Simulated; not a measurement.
# Simulated STM of Co monolayer on Ir(111), started antiferromagnetic

Aim: Tersoff-Hamann images and vacuum spectra of Co monolayer on Ir(111), started antiferromagnetic.

Main program and level: unnamed code; plane-wave DFT, PBE, built-in PAW, in the first sound run; inputs show where later runs differ.

Most raw output is cut from this account.

In doubt: warnings of the run leave room for a lower electronic state, so energies may not be the lowest and differences between runs may mislead.

## Step 1: Starting point

The cell holds 10 atoms: 8 Ir and 2 Co. Cell: a = 5.431 Å, b = 2.715 Å, c = 25.727 Å, α = 90.0°, β = 90.0°, γ = 60.0°. Vacuum lies along c.

## Step 2: Relaxing the slab

The structure is relaxed first, because levels and dipoles at a surface follow the positions of the outer atoms.

input.yaml reads:

```yaml
crystal:
  lattice:
    - [5.4305800795, 0.0, 0.0]
    - [1.3576450199, 2.3515101531, 0.0]
    - [0.0, 0.0, 25.7265878986]
  atoms:
    - { symbol: Ir, position: [0.33333333, 0.66666667, 0.3303974874] }
    - { symbol: Ir, position: [0.83333333, 0.66666667, 0.3303974874] }
    - { symbol: Ir, position: [0.0, 0.0, 0.4165738992] }
    - { symbol: Ir, position: [0.5, 0.0, 0.4165738992] }
    - { symbol: Ir, position: [0.16666667, 0.33333333, 0.502750311] }
    - { symbol: Ir, position: [0.66666667, 0.33333333, 0.502750311] }
    - { symbol: Ir, position: [0.33333333, 0.66666667, 0.5889267228] }
    - { symbol: Ir, position: [0.83333333, 0.66666667, 0.5889267228] }
    - { symbol: Co, position: [0.0, 0.0, 0.6696025126], spin: 3.0 }
    - { symbol: Co, position: [0.5, 0.0, 0.6696025126], spin: -3.0 }
magnetization:
  spin_polarized: true
kpoints:
  mp_grid: { grid: [6, 12, 1] }
hamiltonian:
  xc: pbe
scf:
  occupations: { method: fermi_dirac, width: 0.1 }
  convergence: { dr2_threshold: 1.0e-08 }
efield:
  axis: 3
  dipole_correction: true
  ramp_position: 0.97
  ramp_width: 0.06
relax:
  f_tol: 0.015
  max_steps: 90
  constraints: [{ sites: [0, 1, 2, 3] }]
output:
  write_potential: true
  write_density: true
  volumetric_format: npy
```

The run is started by

```console
$ dft run input.yaml --threads 4 --pin off --max-ram 6144MiB --backend cpu --events-out ev --progress --plain --runs-dir out
```

It took 5.2 min on 4 threads of Arm Neoverse V1, shared host; peak memory 1.8 GiB.

The steps of the relaxation:

```
step  energy less that of the first step (eV)  largest force component (eV/Å)
   1                                   0.0000                          0.7465
   2                                  -0.0179                          0.2350
   3                                  -0.0405                          0.0880
   4                                  -0.0420                          0.0118
```

Forces are held to the 2 operations that the run works with; a distortion that breaks them can't arise in this run.

The atoms that moved most (Å):

```csv
atom,dx,dy,dz,length
Ir7,-0.002,0.001,0.058,0.058
Ir8,-0.002,0.001,0.058,0.058
Ir5,-0.002,0.001,0.011,0.011
Ir6,-0.002,0.001,0.011,0.011
Co10,0.008,-0.005,-0.001,0.009
Co9,0.008,-0.005,-0.001,0.009
```

This step gave:

```
energy at zero smearing        : -105730.5430 eV
work function, upper face      : 4.736 eV
work function, lower face      : 5.513 eV
dipole along the normal        : 0.05480 e·Å
step between the vacuum levels : -0.7765 eV
```

Site moment by atom:

| atom | site moment (μB) |
| --- | --- |
| Ir1 | 0.05 |
| Ir2 | -0.05 |
| Ir3 | -0.01 |
| Ir4 | 0.01 |
| Ir5 | 0.06 |
| Ir6 | -0.06 |
| Ir7 | -0.04 |
| Ir8 | 0.04 |
| Co9 | 1.62 |
| Co10 | -1.62 |

The relaxation took 4 steps and lowered the energy by 0.042 eV; the largest force on the free atoms ends at 0.012 eV/Å.

The work function of the upper face is 4.74 eV.

## Step 3: Images and spectra

This step: plane-wave DFT, PBE, built-in PAW; Tersoff-Hamann images.

In the Tersoff-Hamann model the current follows the density of the states between the Fermi level and the bias, at the tip's place. That density is a faint tail, so the mesh is dense, empty bands are added and converged tightly, and narrow windows give the spectrum.

input.yaml reads:

```yaml
crystal:
  lattice:
    - [5.4305800795, 0.0, 0.0]
    - [1.3576450199, 2.3515101531, 0.0]
    - [0.0, 0.0, 25.7265878986]
  atoms:
    - { symbol: Ir, position: [0.33333333, 0.66666667, 0.3303974874] }
    - { symbol: Ir, position: [0.83333333, 0.66666667, 0.3303974874] }
    - { symbol: Ir, position: [0.0, 0.0, 0.4165738992] }
    - { symbol: Ir, position: [0.5, 0.0, 0.4165738992] }
    - { symbol: Ir, position: [0.1661677934, 0.3338322066, 0.5031698862] }
    - { symbol: Ir, position: [0.6661677931, 0.3338322069, 0.5031698855] }
    - { symbol: Ir, position: [0.3328871718, 0.6671128282, 0.5911855685] }
    - { symbol: Ir, position: [0.8328871608, 0.6671128392, 0.5911855672] }
    - { symbol: Co, position: [0.0019743854, -0.0019743854, 0.6695717807], spin: 3.0 }
    - { symbol: Co, position: [0.5019743905, -0.0019743905, 0.6695717849], spin: -3.0 }
magnetization:
  spin_polarized: true
kpoints:
  mp_grid: { grid: [12, 24, 1] }
hamiltonian:
  xc: pbe
scf:
  occupations: { method: fermi_dirac, width: 0.05 }
  convergence: { dr2_threshold: 1.0e-09 }
  n_extra_bands: 22
efield:
  axis: 3
  dipole_correction: true
  ramp_position: 0.97
  ramp_width: 0.06
output:
  band_densities:
    - { e_range: [-0.2, 0] }
    - { e_range: [-0.7, 0] }
    - { e_range: [-1.5, 0] }
    - { e_range: [0, 0.2] }
    - { e_range: [0, 0.7] }
    - { e_range: [0, 1.5] }
    - { e_range: [-2.0, -1.8] }
    - { e_range: [-1.8, -1.6] }
    - { e_range: [-1.6, -1.4] }
    - { e_range: [-1.4, -1.2] }
    - { e_range: [-1.2, -1.0] }
    - { e_range: [-1.0, -0.8] }
    - { e_range: [-0.8, -0.6] }
    - { e_range: [-0.6, -0.4] }
    - { e_range: [-0.4, -0.2] }
    - { e_range: [0.2, 0.4] }
    - { e_range: [0.4, 0.6] }
    - { e_range: [0.6, 0.8] }
    - { e_range: [0.8, 1.0] }
    - { e_range: [1.0, 1.2] }
    - { e_range: [1.2, 1.4] }
    - { e_range: [1.4, 1.6] }
    - { e_range: [1.6, 1.8] }
    - { e_range: [1.8, 2.0] }
  band_residual_tolerance: 0.0001
  dos: { projected: true, e_range: [-5, 4] }
  write_potential: true
  write_density: true
  volumetric_format: npy
```

Elapsed: 9.1 min, on 4 threads; peak memory 5.5 GiB.

Numbers from this step:

* energy at zero smearing: -105730.5349 eV
* work function, upper face: 4.735 eV
* dipole along the normal: 0.05491 e·Å
* decay constant at -0.2 V: 1.087 Å⁻¹
* decay constant at -0.7 V: 1.144 Å⁻¹
* decay constant at -1.5 V: 1.200 Å⁻¹
* decay constant at +0.2 V: 1.164 Å⁻¹
* decay constant at +0.7 V: 1.081 Å⁻¹
* decay constant at +1.5 V: 1.042 Å⁻¹
* step between the vacuum levels: -0.7780 eV

Tip height over the top atom over a1 and a2. Constant current at the density 4.673e-05 e/Å^3, sample bias +1.5 V, tip polarisation 0.4 along the up spin.

Ten even steps from '_' (4.481 Å) to '@' (4.520 Å):
```
__....::--==**##%%@@@@@@%%##**==--::..__
__....::--==**##%%@@@@@@%%##**==--....__
__....::--==**##%%@@@@@@%%##**==--....__
__....::--==**##%%@@@@@@%%##**==--....__
____..::--==**##%%@@@@@@%%##**==--..____
____..::--==++##%%%%@@@@%%##**==--..____
____..::--==**##%%%%%%%%%%##**==--..____
____..::--==**####%%%%%%%%##++==--..____
____..::--==**##%%%%%%%%####++==--..____
____..::--==**##%%%%%%%%##**++==--..____
____..::--==**##%%%%%%%%##**++==--..____
____..::--==**##%%%%%%%%##**++==--....__
____..::--==**##%%@@%%%%##**++==--::..__
____..::--==**##%%@@@@%%##**++==--::..__
____..::--==**##%%@@@@%%##**++==--::..__
____..::--==**##@@@@@@@@%%**++==--::..__
____..::--==**%%@@@@@@@@%%##++==--::..__
__....::--==**##@@@@@@@@%%##++==--::..__
__....::--==**##@@@@@@@@%%##++==--::..__
__....::--==**##@@@@@@@@%%##++==--::..__
```
Columns: a1 from 0 to 0.95; rows upwards: a2 from 0 to 0.95.

Tip height over the top atom over a1 and a2. Constant current at the density 3.256e-04 e/Å^3, sample bias -0.7 V.

Values in Å, 12 rows by 16 columns, each cell a mean:
```
3.005 3.004 3.002 2.999 2.998 2.999 3.002 3.005 3.005 3.004 3.002 2.999 2.998 2.999 3.002 3.005
3.005 3.004 3.002 3.000 2.998 2.999 3.001 3.004 3.005 3.004 3.002 3.000 2.998 2.999 3.001 3.004
3.003 3.003 3.002 3.000 2.999 2.999 3.001 3.003 3.003 3.003 3.002 3.000 2.999 2.999 3.001 3.003
3.002 3.001 3.000 2.999 2.999 2.999 3.001 3.002 3.002 3.001 3.000 2.999 2.999 2.999 3.001 3.002
3.001 3.000 2.998 2.998 2.998 2.999 3.001 3.001 3.001 3.000 2.998 2.998 2.998 2.999 3.001 3.001
3.000 2.998 2.997 2.996 2.997 2.999 3.001 3.001 3.000 2.998 2.997 2.996 2.997 2.999 3.001 3.001
3.000 2.997 2.995 2.995 2.996 2.999 3.001 3.002 3.000 2.997 2.995 2.995 2.996 2.999 3.001 3.002
3.001 2.998 2.995 2.993 2.995 2.998 3.001 3.003 3.001 2.998 2.995 2.993 2.995 2.998 3.001 3.003
3.003 2.999 2.996 2.993 2.995 2.998 3.002 3.004 3.003 2.999 2.996 2.993 2.995 2.998 3.002 3.004
3.004 3.001 2.998 2.995 2.995 2.998 3.002 3.005 3.004 3.001 2.998 2.995 2.995 2.998 3.002 3.005
3.005 3.003 2.999 2.996 2.996 2.998 3.002 3.005 3.005 3.003 2.999 2.996 2.996 2.998 3.002 3.005
3.006 3.004 3.001 2.998 2.997 2.999 3.002 3.005 3.006 3.004 3.001 2.998 2.997 2.999 3.002 3.005
```
Columns: a1 from 0 to 0.95; rows upwards: a2 from 0 to 0.95.

Tip height over the top atom over a1 and a2. Constant current at the density 3.256e-04 e/Å^3, sample bias -0.7 V, tip polarisation 0.4 along the up spin.

Values in Å, 12 rows by 16 columns, each cell a mean:
```
3.06 3.05 3.04 3.02 3.00 2.98 2.97 2.95 2.95 2.95 2.96 2.97 2.99 3.01 3.03 3.05
3.05 3.05 3.04 3.03 3.01 2.99 2.97 2.96 2.95 2.95 2.96 2.97 2.99 3.01 3.03 3.04
3.05 3.05 3.04 3.03 3.01 2.99 2.98 2.96 2.95 2.95 2.96 2.97 2.99 3.01 3.02 3.04
3.04 3.04 3.03 3.02 3.01 2.99 2.98 2.97 2.96 2.96 2.96 2.97 2.99 3.01 3.02 3.03
3.04 3.04 3.03 3.02 3.00 2.99 2.98 2.97 2.96 2.96 2.96 2.97 2.99 3.01 3.02 3.03
3.03 3.03 3.02 3.01 3.00 2.99 2.98 2.97 2.96 2.96 2.97 2.98 2.99 3.01 3.02 3.03
3.03 3.03 3.02 3.01 2.99 2.98 2.97 2.97 2.96 2.96 2.97 2.98 3.00 3.01 3.03 3.03
3.04 3.03 3.02 3.01 2.99 2.98 2.97 2.96 2.96 2.96 2.97 2.98 3.00 3.02 3.03 3.04
3.04 3.03 3.02 3.01 2.99 2.97 2.96 2.96 2.96 2.96 2.97 2.98 3.00 3.02 3.04 3.04
3.05 3.04 3.03 3.01 2.99 2.97 2.96 2.95 2.95 2.96 2.97 2.98 3.00 3.02 3.04 3.05
3.05 3.05 3.03 3.01 2.99 2.97 2.96 2.95 2.95 2.95 2.96 2.98 3.00 3.02 3.04 3.05
3.06 3.05 3.04 3.02 3.00 2.98 2.96 2.95 2.95 2.95 2.96 2.98 3.00 3.02 3.04 3.05
```
Columns: a1 from 0 to 0.95; rows upwards: a2 from 0 to 0.95.

Tip height over the top atom over a1 and a2. Constant current at the density 1.077e-05 e/Å^3, sample bias -0.7 V, tip polarisation 0.4 along the up spin.

Values in Å, 12 rows by 16 columns, each cell a mean:
```
4.527 4.526 4.521 4.513 4.502 4.491 4.482 4.474 4.470 4.472 4.478 4.486 4.498 4.509 4.518 4.524
4.527 4.525 4.521 4.514 4.503 4.493 4.483 4.475 4.471 4.472 4.478 4.486 4.498 4.508 4.517 4.523
4.526 4.525 4.521 4.514 4.503 4.493 4.484 4.477 4.472 4.473 4.478 4.486 4.497 4.507 4.516 4.523
4.525 4.524 4.520 4.513 4.503 4.494 4.485 4.478 4.474 4.474 4.478 4.486 4.498 4.507 4.516 4.522
4.524 4.523 4.519 4.512 4.502 4.493 4.485 4.479 4.475 4.475 4.479 4.487 4.498 4.507 4.516 4.521
4.524 4.522 4.517 4.511 4.501 4.493 4.485 4.479 4.475 4.476 4.480 4.488 4.499 4.508 4.516 4.521
4.524 4.522 4.517 4.510 4.500 4.491 4.484 4.478 4.475 4.476 4.481 4.488 4.499 4.509 4.517 4.522
4.524 4.522 4.517 4.509 4.499 4.490 4.482 4.477 4.474 4.476 4.481 4.489 4.500 4.509 4.517 4.523
4.525 4.523 4.517 4.509 4.498 4.489 4.481 4.475 4.474 4.475 4.481 4.489 4.500 4.510 4.518 4.523
4.526 4.524 4.518 4.510 4.498 4.488 4.480 4.474 4.472 4.474 4.480 4.488 4.500 4.510 4.519 4.524
4.527 4.525 4.519 4.511 4.499 4.489 4.480 4.473 4.471 4.473 4.479 4.487 4.500 4.510 4.519 4.524
4.527 4.525 4.520 4.512 4.500 4.490 4.480 4.473 4.470 4.472 4.478 4.487 4.499 4.509 4.518 4.524
```
Columns: a1 from 0 to 0.95; rows upwards: a2 from 0 to 0.95.

Density over a1 and a2. Constant height 4.5 Å over the top atom, sample bias +0.7 V.

Values in units of 1e-5 e/Å³, 12 rows by 16 columns, each cell a mean:
```
1.8 1.8 1.8 1.8 1.8 1.8 1.8 1.8 1.8 1.8 1.8 1.8 1.8 1.8 1.8 1.8
1.8 1.8 1.8 1.8 1.8 1.8 1.8 1.8 1.8 1.8 1.8 1.8 1.8 1.8 1.8 1.8
1.8 1.8 1.8 1.8 1.8 1.8 1.8 1.8 1.8 1.8 1.8 1.8 1.8 1.8 1.8 1.8
1.8 1.8 1.8 1.8 1.8 1.8 1.8 1.8 1.8 1.8 1.8 1.8 1.8 1.8 1.8 1.8
1.8 1.8 1.8 1.8 1.8 1.8 1.8 1.8 1.8 1.8 1.8 1.8 1.8 1.8 1.8 1.8
1.8 1.8 1.8 1.8 1.8 1.8 1.8 1.8 1.8 1.8 1.8 1.8 1.8 1.8 1.8 1.8
1.8 1.8 1.8 1.8 1.8 1.8 1.8 1.8 1.8 1.8 1.8 1.8 1.8 1.8 1.8 1.8
1.8 1.8 1.8 1.8 1.8 1.8 1.8 1.8 1.8 1.8 1.8 1.8 1.8 1.8 1.8 1.8
1.8 1.8 1.8 1.8 1.8 1.8 1.8 1.8 1.8 1.8 1.8 1.8 1.8 1.8 1.8 1.8
1.8 1.8 1.8 1.8 1.8 1.8 1.8 1.8 1.8 1.8 1.8 1.8 1.8 1.8 1.8 1.8
1.8 1.8 1.8 1.8 1.8 1.8 1.8 1.8 1.8 1.8 1.8 1.8 1.8 1.8 1.8 1.8
1.8 1.8 1.8 1.8 1.8 1.8 1.8 1.8 1.8 1.8 1.8 1.8 1.8 1.8 1.8 1.8
```
Columns: a1 from 0 to 0.95; rows upwards: a2 from 0 to 0.95.

Local density of states 4 A over the top atom against energy, zero at the Fermi level; values in e/(Å³ eV):

| energy (eV) | mean over the cell | over the first top atom | over the second top atom | over Co (atom 9) | over Ir (atom 7) |
| --- | --- | --- | --- | --- | --- |
| -1.90 | 6.3e-6 | 5.9e-6 | 5.9e-6 | 5.9e-6 | 6.6e-6 |
| -1.70 | 1.1e-5 | 1.1e-5 | 1.1e-5 | 1.1e-5 | 1.1e-5 |
| -1.50 | 1.6e-5 | 1.6e-5 | 1.6e-5 | 1.6e-5 | 1.6e-5 |
| -1.30 | 1.9e-5 | 1.9e-5 | 1.9e-5 | 1.9e-5 | 1.9e-5 |
| -1.10 | 3.2e-5 | 3.2e-5 | 3.2e-5 | 3.2e-5 | 3.3e-5 |
| -0.90 | 4.9e-5 | 4.8e-5 | 4.8e-5 | 4.8e-5 | 4.9e-5 |
| -0.70 | 4.1e-5 | 4.0e-5 | 4.0e-5 | 4.0e-5 | 4.1e-5 |
| -0.50 | 3.5e-5 | 3.5e-5 | 3.5e-5 | 3.5e-5 | 3.5e-5 |
| -0.30 | 3.8e-5 | 3.8e-5 | 3.8e-5 | 3.8e-5 | 3.9e-5 |
| -0.10 | 7.6e-5 | 7.6e-5 | 7.6e-5 | 7.6e-5 | 7.6e-5 |
| 0.10 | 2.3e-5 | 2.4e-5 | 2.4e-5 | 2.4e-5 | 2.3e-5 |
| 0.30 | 9.2e-5 | 9.4e-5 | 9.4e-5 | 9.4e-5 | 9.1e-5 |
| 0.50 | 1.1e-4 | 1.1e-4 | 1.1e-4 | 1.1e-4 | 1.1e-4 |
| 0.70 | 1.1e-4 | 1.1e-4 | 1.1e-4 | 1.1e-4 | 1.1e-4 |
| 0.90 | 4.4e-5 | 4.6e-5 | 4.6e-5 | 4.6e-5 | 4.4e-5 |
| 1.10 | 1.2e-4 | 1.2e-4 | 1.2e-4 | 1.2e-4 | 1.1e-4 |
| 1.30 | 9.8e-5 | 9.9e-5 | 9.9e-5 | 9.9e-5 | 9.7e-5 |
| 1.50 | 1.2e-4 | 1.2e-4 | 1.2e-4 | 1.2e-4 | 1.2e-4 |
| 1.70 | 1.3e-4 | 1.3e-4 | 1.3e-4 | 1.3e-4 | 1.3e-4 |
| 1.90 | 1.8e-4 | 1.8e-4 | 1.8e-4 | 1.8e-4 | 1.8e-4 |

Table of spin polarisation of the vacuum states at 4 A by energy, zero at the Fermi level:

```csv
energy (eV),mean over the cell,over the first top atom,over the second top atom,over Co (atom 9),over Ir (atom 7)
-1.90,-4.7e-8,0.0753,-0.0753,0.0753,-0.0799
-1.70,-1.3e-8,0.140,-0.140,0.140,0.181
-1.50,-8.9e-9,0.140,-0.140,0.140,-0.0771
-1.30,5.2e-9,0.217,-0.217,0.217,-0.0746
-1.10,4.0e-9,0.429,-0.429,0.429,-0.212
-0.90,3.1e-8,0.358,-0.358,0.358,-0.128
-0.70,-1.7e-8,0.278,-0.278,0.278,-0.115
-0.50,4.7e-8,0.341,-0.341,0.341,-0.0180
-0.30,-1.3e-7,0.249,-0.249,0.249,-0.113
-0.10,-1.6e-7,0.0962,-0.0962,0.0962,-0.00742
0.10,9.3e-8,-0.0988,0.0988,-0.0988,-0.0519
0.30,4.4e-8,-0.273,0.273,-0.273,0.102
0.50,6.1e-7,-0.0794,0.0794,-0.0794,0.0503
0.70,8.8e-7,-0.227,0.227,-0.227,0.0839
0.90,5.8e-7,-0.176,0.176,-0.176,0.0536
1.10,2.8e-7,-0.0828,0.0828,-0.0828,0.0559
1.30,1.6e-7,-0.0327,0.0327,-0.0327,0.0364
1.50,1.5e-7,0.00568,-0.00568,0.00568,-3.4e-4
1.70,1.0e-7,-0.00411,0.00411,-0.00411,0.0326
1.90,1.1e-7,-0.00180,0.00180,-0.00180,-8.9e-4
```

States from -0.2 to 0 eV. The planar mean of the window's density by height over the top atom:

```
height over the top atom (Å)  planar mean of the window's density (e/Å³)
                        1.50                                     0.00234
                        1.75                                     0.00149
                        2.00                                      9.3e-4
                        2.25                                      5.7e-4
                        2.50                                      3.5e-4
                        2.75                                      2.1e-4
                        3.00                                      1.3e-4
                        3.25                                      7.6e-5
                        3.50                                      4.5e-5
                        3.75                                      2.6e-5
                        4.00                                      1.5e-5
                        4.25                                      8.8e-6
                        4.50                                      5.0e-6
                        4.75                                      2.9e-6
                        5.00                                      1.6e-6
                        5.25                                      9.4e-7
                        5.50                                      5.3e-7
                        5.75                                      3.0e-7
                        6.00                                      1.7e-7
                        6.25                                      9.6e-8
                        6.50                                      5.4e-8
                        6.75                                      3.1e-8
                        7.00                                      1.7e-8
```

Projected DOS per atom over height of the atomic layer and energy from the Fermi level. Layers: Ir2 Ir2 Ir2 Ir2 Co2 from below.

Values in states/eV, 22 rows by 5 columns, each cell a mean:
```
0.20 0.21 0.22 0.22 0.12
0.19 0.20 0.19 0.20 0.12
0.22 0.25 0.24 0.27 0.21
0.27 0.23 0.21 0.27 0.21
0.27 0.25 0.26 0.32 0.24
0.42 0.23 0.24 0.34 0.24
0.57 0.62 0.72 0.58 0.33
1.19 1.50 1.44 1.21 1.06
1.31 1.35 1.31 1.30 2.16
1.35 1.02 0.76 0.95 2.08
1.38 0.99 0.87 0.92 2.34
1.29 0.99 0.81 1.05 2.27
1.44 1.00 1.03 0.96 1.87
1.41 0.80 1.41 1.07 2.44
1.26 0.78 0.96 1.07 3.02
1.39 0.98 0.83 1.20 3.02
1.87 0.88 0.99 0.85 1.48
2.02 1.43 1.75 1.30 1.06
1.49 1.56 1.31 1.36 0.55
1.30 1.44 1.63 1.50 0.68
0.77 1.07 1.27 1.41 0.45
1.17 1.07 1.08 1.47 0.41
```
Columns: height of the atomic layer (Å) from 8.5 to 17.2 (not evenly spaced); rows upwards: energy from the Fermi level (eV) from -4.97 to 3.92.

Site moment by atom:

```
atom  site moment (μB)
 Ir1              0.06
 Ir2             -0.06
 Ir3             -0.01
 Ir4              0.01
 Ir5              0.07
 Ir6             -0.07
 Ir7             -0.04
 Ir8              0.04
 Co9              1.64
Co10             -1.64
```

Spin density in the ca plane at fractional y = 0.000, with atoms of Ir and Co within 0.2 Å of it.

Ten even steps from '0' (-4.6 e/Å³) to '9' (4.6 e/Å³), each cell a mean:
```
44454444455544444555445567555555555555444444
44455444555444445555544555555555555554444444
44445544555444445555544555555555555544444444
44445544554444445555555444444444444454555555
44445555555444445555455444444444444455455554
44455445555544445544554444444444444444555555
44555555555554444444554410344444444444555555
55545555544455555444554432444444444444555555
55544555444555554444455444444444444445555555
55554455444555554444455444444444444455555555
55554455445555554444444555555555555545444444
55554444444555554444544555555555555544544445
55544554444455554455445555555555555555444444
55444444444445555555445589655555555555444444
```
Columns run along c (16.0 Å, from fractional 0.32 to 0.94 of the cell), rows up along a (5.4 Å). Atoms in or near the plane, at fractional coordinates: Ir at (0.42, 0.00), Ir at (0.42, 0.50), Co at (0.67, 0.00), Co at (0.67, 0.50).

Band density in the ca plane at fractional y = 0.000, with atoms of Ir and Co within 0.2 Å of it.

Values in units of 1e-1 Å⁻³, 8 rows by 16 columns, each cell a mean:
```
0.0 0.1 0.5 0.2 0.0 0.0 0.0 0.0 0.7 2.0 0.1 0.0 0.0 0.0 0.0 0.0
0.2 0.1 0.1 0.0 0.2 0.1 0.1 0.2 0.1 0.1 0.0 0.0 0.0 0.0 0.0 0.0
0.2 0.1 0.2 0.1 0.1 0.1 0.1 0.1 0.1 0.2 0.0 0.0 0.0 0.0 0.0 0.0
0.0 0.1 0.5 0.2 0.0 0.0 0.0 0.0 1.1 4.0 0.1 0.0 0.0 0.0 0.0 0.0
0.0 0.1 0.5 0.2 0.0 0.0 0.0 0.0 0.7 2.0 0.1 0.0 0.0 0.0 0.0 0.0
0.2 0.1 0.1 0.0 0.2 0.1 0.1 0.2 0.1 0.1 0.0 0.0 0.0 0.0 0.0 0.0
0.2 0.1 0.2 0.1 0.1 0.1 0.1 0.1 0.1 0.2 0.0 0.0 0.0 0.0 0.0 0.0
0.0 0.1 0.5 0.2 0.0 0.0 0.0 0.0 1.1 4.0 0.1 0.0 0.0 0.0 0.0 0.0
```
Columns run along c (16.0 Å, from fractional 0.32 to 0.94 of the cell), rows up along a (5.4 Å). Atoms in or near the plane, at fractional coordinates: Ir at (0.42, 0.00), Ir at (0.42, 0.50), Co at (0.67, 0.00), Co at (0.67, 0.50).

(Continued in part 2 of 2.)

[Logs are printed without paths, hosts, clocks, repeated set-up lines and the standing remarks that a program may print on its own settings, such as how far it seeks lower states.]

[Hosts, paths, dates, database ids (printed as entryN), source tags and the programs' standing remarks are cut or masked in the printed files.]
